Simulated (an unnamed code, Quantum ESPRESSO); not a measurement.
# Screening and band shifts of 2H-CrTe2, 1 layer, part 2 of 6

Wanted: polarisability and gap of 2H-CrTe2, 1 layer against a perpendicular field.

Quantum ESPRESSO 7.5; plane-wave DFT, LDA, GBRV ultrasoft pseudopotentials; geometry and cross-check by the unnamed code with PAW datasets.

So far: Starting point; Geometry from the unnamed code.

## Step 3: Ground state: no field

The zero-field run is the reference. tefield and dipfield are on already, so that all runs share k-points and boundary.

Level of this step: plane-wave DFT, LDA, GBRV ultrasoft pseudopotentials (Quantum ESPRESSO 7.5).

Contents of f0.in:

```
&control
  prefix = 'f0'
  outdir = './out'
  pseudo_dir = './pseudo'
  calculation = 'scf'
  tprnfor = .true.
  tefield = .true.
  dipfield = .true.
/
&system
  ibrav = 0
  nat = 3
  ntyp = 2
  ecutwfc = 40
  ecutrho = 200
  occupations = 'smearing'
  smearing = 'fd'
  degauss = 0.004
  edir = 3
  emaxpos = 0.97
  eopreg = 0.04
  eamp = 0.0
/
&electrons
  conv_thr = 1e-09
  mixing_beta = 0.4
  electron_maxstep = 120
  mixing_mode = 'plain'
/
ATOMIC_SPECIES
  Te  127.6000  te_lda_v1.uspp.F.UPF
  Cr  51.9961  cr_lda_v1.5.uspp.F.UPF
CELL_PARAMETERS angstrom
  3.48203831534851 -0.00000000000000 -0.00000000000000
  -1.74101915767426 3.01553363804258 -0.00000000000000
  -0.00000000000000 -0.00000000000000 20.15537699810000
ATOMIC_POSITIONS crystal
  Te  0.333333333333 0.666666666667 0.415283855339
  Cr  0.000000000000 -0.000000000000 0.500000010560
  Te  0.333333333333 0.666666666667 0.584716134101
K_POINTS automatic
  12 12 1 0 0 0
```

The run is started by

```sh
$ OMP_NUM_THREADS=1 mpirun -n 4 pw.x -nk 4 -in f0.in > f0.out
```

What it wrote:

```text
Program PWSCF v.7.5 starts
[citation notice left out]

     Parallel version (MPI & OpenMP), running on       4 processor cores
     Number of MPI processes:                 4
     Threads/MPI process:                     1

     MPI processes distributed on     1 nodes
[...]
Current dimensions of program PWSCF are:
     Max number of different atomic species (ntypx) = 10
     Max number of k-points (npk) =  40000
     Max angular momentum in pseudopotentials (lmaxx) =  4
     Presently no symmetry can be used with electric field

     K-points division:     npool     =       4
     Subspace diagonalization in iterative solution of the eigenvalue problem:
     a serial algorithm will be used

     G-vector sticks info
     --------------------
     sticks:   dense  smooth     PW     G-vecs:    dense   smooth      PW
     Sum         595     475    163                68205    48771    9383

     Using Slab Decomposition

     bravais-lattice index     =            0
     lattice parameter (alat)  =       6.5801  a.u.
     unit-cell volume          =    1428.1876 (a.u.)^3
     number of atoms/cell      =            3
     number of atomic types    =            2
     number of electrons       =        26.00
     number of Kohn-Sham states=           17
     kinetic-energy cutoff     =      40.0000  Ry
     charge density cutoff     =     200.0000  Ry
     scf convergence threshold =      1.0E-09
     mixing beta               =       0.4000
     number of iterations used =            8  plain     mixing
     Exchange-correlation=  SLA  PZ   NOGX NOGC
                           (   1   1   0   0   0   0   0)

     celldm(1)=   6.580099  celldm(2)=   0.000000  celldm(3)=   0.000000
     celldm(4)=   0.000000  celldm(5)=   0.000000  celldm(6)=   0.000000

     crystal axes: (cart. coord. in units of alat)
               a(1) = (   1.000000  -0.000000  -0.000000 )
               a(2) = (  -0.500000   0.866025  -0.000000 )
               a(3) = (  -0.000000  -0.000000   5.788385 )

     reciprocal axes: (cart. coord. in units 2 pi/alat)
               b(1) = (  1.000000  0.577350  0.000000 )
               b(2) = (  0.000000  1.154701  0.000000 )
               b(3) = (  0.000000  0.000000  0.172760 )

     PseudoPot. # 1 for Te read from file:
     ./pseudo/te_lda_v1.uspp.F.UPF
     Pseudo is Ultrasoft + core correction, Zval =  6.0
     Generated by new atomic code, or converted to UPF format
     Using radial grid of  891 points,  5 beta functions with:
                l(1) =   0
                l(2) =   0
                l(3) =   1
                l(4) =   1
                l(5) =   2
     Q(r) pseudized with  6 coefficients,  rinner =    1.800   1.800   1.800
                                                       1.800   1.800

     PseudoPot. # 2 for Cr read from file:
     ./pseudo/cr_lda_v1.5.uspp.F.UPF
     Pseudo is Ultrasoft + core correction, Zval = 14.0
     Generated by new atomic code, or converted to UPF format
     Using radial grid of  857 points,  6 beta functions with:
                l(1) =   0
                l(2) =   0
                l(3) =   1
                l(4) =   1
                l(5) =   2
                l(6) =   2
     Q(r) pseudized with  8 coefficients,  rinner =    0.950   0.950   0.950
                                                       0.950   0.950

     atomic species   valence    mass     pseudopotential
     Te                6.00   127.60000     Te( 1.00)
     Cr               14.00    51.99610     Cr( 1.00)

     No symmetry found

   Cartesian axes

     site n.     atom                  positions (alat units)
         1        Te     tau(   1) = (  -0.0000000   0.5773503   2.4038227  )
         2        Cr     tau(   2) = (   0.0000000  -0.0000000   2.8941924  )
         3        Te     tau(   3) = (  -0.0000000   0.5773503   3.3845619  )

     number of k points=    74  Fermi-Dirac smearing, width (Ry)=  0.0040
                       cart. coord. in units 2pi/alat
        k(    1) = (   0.0000000   0.0000000   0.0000000), wk =   0.0138889
        k(    2) = (   0.0000000   0.0962250   0.0000000), wk =   0.0277778
        k(    3) = (   0.0000000   0.1924501   0.0000000), wk =   0.0277778
        k(    4) = (   0.0000000   0.2886751   0.0000000), wk =   0.0277778
        k(    5) = (   0.0000000   0.3849002   0.0000000), wk =   0.0277778
        k(    6) = (   0.0000000   0.4811252   0.0000000), wk =   0.0277778
        k(    7) = (   0.0000000  -0.5773503   0.0000000), wk =   0.0138889
        k(    8) = (   0.0833333   0.0481125   0.0000000), wk =   0.0277778
        k(    9) = (   0.0833333   0.1443376   0.0000000), wk =   0.0277778
        k(   10) = (   0.0833333   0.2405626   0.0000000), wk =   0.0277778
[...]
k(   74) = (  -0.5000000  -0.8660254   0.0000000), wk =   0.0138889

     Dense  grid:    68205 G-vectors     FFT dimensions: (  30,  30, 180)

     Smooth grid:    48771 G-vectors     FFT dimensions: (  27,  27, 160)

     Initial potential from superposition of free atoms

     starting charge      24.9996, renormalised to      26.0000

     negative rho (up, down):  2.202E-03 0.000E+00

     Adding external electric field

     Computed dipole along edir(3) :
        Dipole                0.0000 Ry au,          0.0000 Debye
        Dipole field          0.0000 Ry au,

        Potential amp.       -0.0000 Ry
        Total length         36.5646 bohr

     Starting wfcs are   18 randomized atomic wfcs

     Self-consistent Calculation

     iteration #  1     ecut=    40.00 Ry     beta= 0.40
     Davidson diagonalization with overlap
     ethr =  1.00E-02,  avg # of iterations =  2.6

     negative rho (up, down):  2.302E-03 0.000E+00

     Adding external electric field

     Computed dipole along edir(3) :
        Dipole                0.0003 Ry au,          0.0006 Debye
        Dipole field          0.0000 Ry au,

        Potential amp.       -0.0002 Ry
        Total length         36.5646 bohr

     total energy              =    -228.48315835 Ry
     estimated scf accuracy    <       0.49235453 Ry

     iteration #  2     ecut=    40.00 Ry     beta= 0.40
[...]
negative rho (up, down):  2.071E-03 0.000E+00

[...]
Dipole                0.0000 Ry au,          0.0000 Debye
[...]
total energy              =    -228.54477408 Ry
     estimated scf accuracy    <       0.06667422 Ry

     iteration #  3     ecut=    40.00 Ry     beta= 0.40
[...]
negative rho (up, down):  2.231E-03 0.000E+00

[...]
Dipole                0.0001 Ry au,          0.0003 Debye
[...]
total energy              =    -228.52456461 Ry
     estimated scf accuracy    <       0.68210328 Ry

     iteration #  4     ecut=    40.00 Ry     beta= 0.40
[...]
negative rho (up, down):  2.046E-03 0.000E+00

[...]
Dipole                0.0002 Ry au,          0.0006 Debye
[...]
total energy              =    -228.56994121 Ry
     estimated scf accuracy    <       0.00225687 Ry

     iteration #  5     ecut=    40.00 Ry     beta= 0.40
[...]
negative rho (up, down):  1.974E-03 0.000E+00

[...]
Dipole               -0.0012 Ry au,         -0.0031 Debye
[...]
total energy              =    -228.57032521 Ry
     estimated scf accuracy    <       0.00104112 Ry

     iteration #  6     ecut=    40.00 Ry     beta= 0.40
[...]
negative rho (up, down):  1.959E-03 0.000E+00

[...]
Dipole                0.0035 Ry au,          0.0090 Debye
[...]
total energy              =    -228.57054147 Ry
     estimated scf accuracy    <       0.00025165 Ry

     iteration #  7     ecut=    40.00 Ry     beta= 0.40
[...]
negative rho (up, down):  1.952E-03 0.000E+00

[...]
Dipole               -0.0001 Ry au,         -0.0003 Debye
[...]
total energy              =    -228.57053243 Ry
     estimated scf accuracy    <       0.00014564 Ry

     iteration #  8     ecut=    40.00 Ry     beta= 0.40
[...]
negative rho (up, down):  1.943E-03 0.000E+00

[...]
Dipole               -0.0001 Ry au,         -0.0004 Debye
[...]
total energy              =    -228.57053193 Ry
     estimated scf accuracy    <       0.00002276 Ry

     iteration #  9     ecut=    40.00 Ry     beta= 0.40
[...]
negative rho (up, down):  1.940E-03 0.000E+00

[...]
Dipole               -0.0001 Ry au,         -0.0002 Debye
[...]
total energy              =    -228.57053836 Ry
     estimated scf accuracy    <       0.00000537 Ry

     iteration # 10     ecut=    40.00 Ry     beta= 0.40
[...]
negative rho (up, down):  1.940E-03 0.000E+00

[...]
Dipole               -0.0000 Ry au,         -0.0001 Debye
[...]
total energy              =    -228.57053871 Ry
     estimated scf accuracy    <       0.00000100 Ry

     iteration # 11     ecut=    40.00 Ry     beta= 0.40
[...]
negative rho (up, down):  1.940E-03 0.000E+00

[...]
Dipole               -0.0000 Ry au,         -0.0000 Debye
[...]
total energy              =    -228.57053885 Ry
     estimated scf accuracy    <       0.00000008 Ry

     iteration # 12     ecut=    40.00 Ry     beta= 0.40
[...]
negative rho (up, down):  1.940E-03 0.000E+00

[...]
Dipole               -0.0000 Ry au,         -0.0000 Debye
[...]
total energy              =    -228.57053889 Ry
     estimated scf accuracy    <          7.1E-09 Ry

     iteration # 13     ecut=    40.00 Ry     beta= 0.40
[...]
negative rho (up, down):  1.940E-03 0.000E+00

[...]
Dipole               -0.0000 Ry au,         -0.0000 Debye
[...]
End of self-consistent calculation

          k = 0.0000 0.0000 0.0000 (  6161 PWs)   bands (ev):

   -71.1431 -42.8799 -42.8429 -42.8429 -13.4431 -12.4228  -5.4513  -2.1531
    -1.6688  -1.6688  -1.0782  -1.0782  -0.6823   2.6292   2.6292   2.6325
     2.6325

          k = 0.0000 0.0962 0.0000 (  6157 PWs)   bands (ev):

   -71.1430 -42.8794 -42.8450 -42.8434 -13.3463 -12.3392  -5.3524  -2.1894
    -1.8822  -1.6262  -1.1704  -1.0982  -0.6904   2.0375   2.1042   2.3995
     2.6161

          k = 0.0000 0.1925 0.0000 (  6123 PWs)   bands (ev):

   -71.1425 -42.8783 -42.8506 -42.8447 -13.0637 -12.0953  -5.0687  -2.5344
    -2.3595  -1.5055  -1.4080  -1.2782  -0.7517   1.1270   1.3217   1.8677
     2.5801

          k = 0.0000 0.2887 0.0000 (  6127 PWs)   bands (ev):

   -71.1419 -42.8768 -42.8584 -42.8466 -12.6217 -11.7154  -4.6548  -3.5514
    -2.9464  -1.7044  -1.5795  -1.3274  -0.9201   0.6113   1.1466   1.2857
     2.5310

          k = 0.0000 0.3849 0.0000 (  6088 PWs)   bands (ev):

   -71.1414 -42.8752 -42.8661 -42.8485 -12.0826 -11.2568  -4.8082  -4.0630
    -3.9281  -1.9747  -1.6863  -1.1270  -1.0919   0.4648   0.7918   1.4687
     2.4822

          k = 0.0000 0.4811 0.0000 (  6074 PWs)   bands (ev):

   -71.1409 -42.8741 -42.8718 -42.8499 -11.5823 -10.8399  -5.7093  -4.7776
    -3.7041  -2.1589  -1.6958  -1.1185  -0.9554   0.4529   0.4541   1.9280
     2.4467

[...]
the Fermi energy is    -0.1693 ev

!    total energy              =    -228.57053889 Ry
     estimated scf accuracy    <          4.5E-10 Ry
     smearing contrib. (-TS)   =      -0.00003471 Ry
     internal energy E=F+TS    =    -228.57050418 Ry

     The total energy is F=E-TS. E is the sum of the following terms:
     one-electron contribution =    -981.95693294 Ry
     hartree contribution      =     491.91444118 Ry
     xc contribution           =     -51.03375183 Ry
     ewald contribution        =     312.50573941 Ry
     electric field correction =       0.00000000 Ry

     convergence has been achieved in  13 iterations

     negative rho (up, down):  1.940E-03 0.000E+00

     Forces acting on atoms (cartesian axes, Ry/au):

     atom    1 type  1   force =     0.00000026    0.00000009    0.01949238
     atom    2 type  2   force =    -0.00000047   -0.00000026   -0.00001368
     atom    3 type  1   force =     0.00000022    0.00000017   -0.01947869

     Total force =     0.027557     Total SCF correction =     0.000077

[...]
=------------------------------------------------------------------------------=
   JOB DONE.
=------------------------------------------------------------------------------=
[key lines of the parts left out:]
Dipole field         -0.0000 Ry au,
```

This step gave:

* free energy: -3109.8606 eV
* energy at zero smearing: -3109.8604 eV
* Fermi energy: -0.1693 eV
* dipole along the normal: 0 e·Å
* valence top, on the run's zero: -0.4276 eV
* conduction bottom, on the run's zero: 0.08493 eV
* gap by band count: 0.5125 eV

The run needed 13 iterations to bring the estimated error under 1e-09 Ry; the largest force on any atom, held or free, is 0.50 eV/Å.

## Step 4: Electrostatic potential

plot_num = 11 writes the bare and Hartree potential. It leaves out exchange and correlation, which fade slowly, so it flattens close to the surface.

Contents of f0.pot.in:

```
&inputpp
  prefix = 'f0'
  outdir = './out'
  filplot = 'f0.pot.dat'
  plot_num = 11
/
```

The run is started by

```sh
$ OMP_NUM_THREADS=1 mpirun -n 4 pp.x -in f0.pot.in > f0.pot.out
```

Numbers from this step:

- slope of the potential above: 9.06e-5 eV/Å
- upper vacuum line continued to the top atoms, over the valence top: 5.087 eV
- slope of the potential below: -6.80e-5 eV/Å
- lower vacuum line continued to the bottom atoms, over the valence top: 5.087 eV
- vacuum level at the upper face over the valence top of the mesh: 5.088 eV
- vacuum level at the lower face over the valence top of the mesh: 5.088 eV

The vacuum is flat to 0.1 meV/Å, so its level is well defined. Inside the slab the curve depends on the local part of the pseudopotentials; only the vacuum level has a meaning of its own.

(Part 2 of 6 ends here.)

[Logs are printed without paths, hosts, clocks, repeated set-up lines and the standing remarks that a program may print on its own settings, such as how far it seeks lower states.]

[Hosts, paths, dates, database ids (printed as entryN), source tags and the programs' standing remarks are cut or masked in the printed files.]

[Maps of the electrostatic potential energy from the unnamed code leave out the sawtooth potential of an applied field or a dipole correction, so their vacuum need not be flat; planar profiles and work functions include it.]
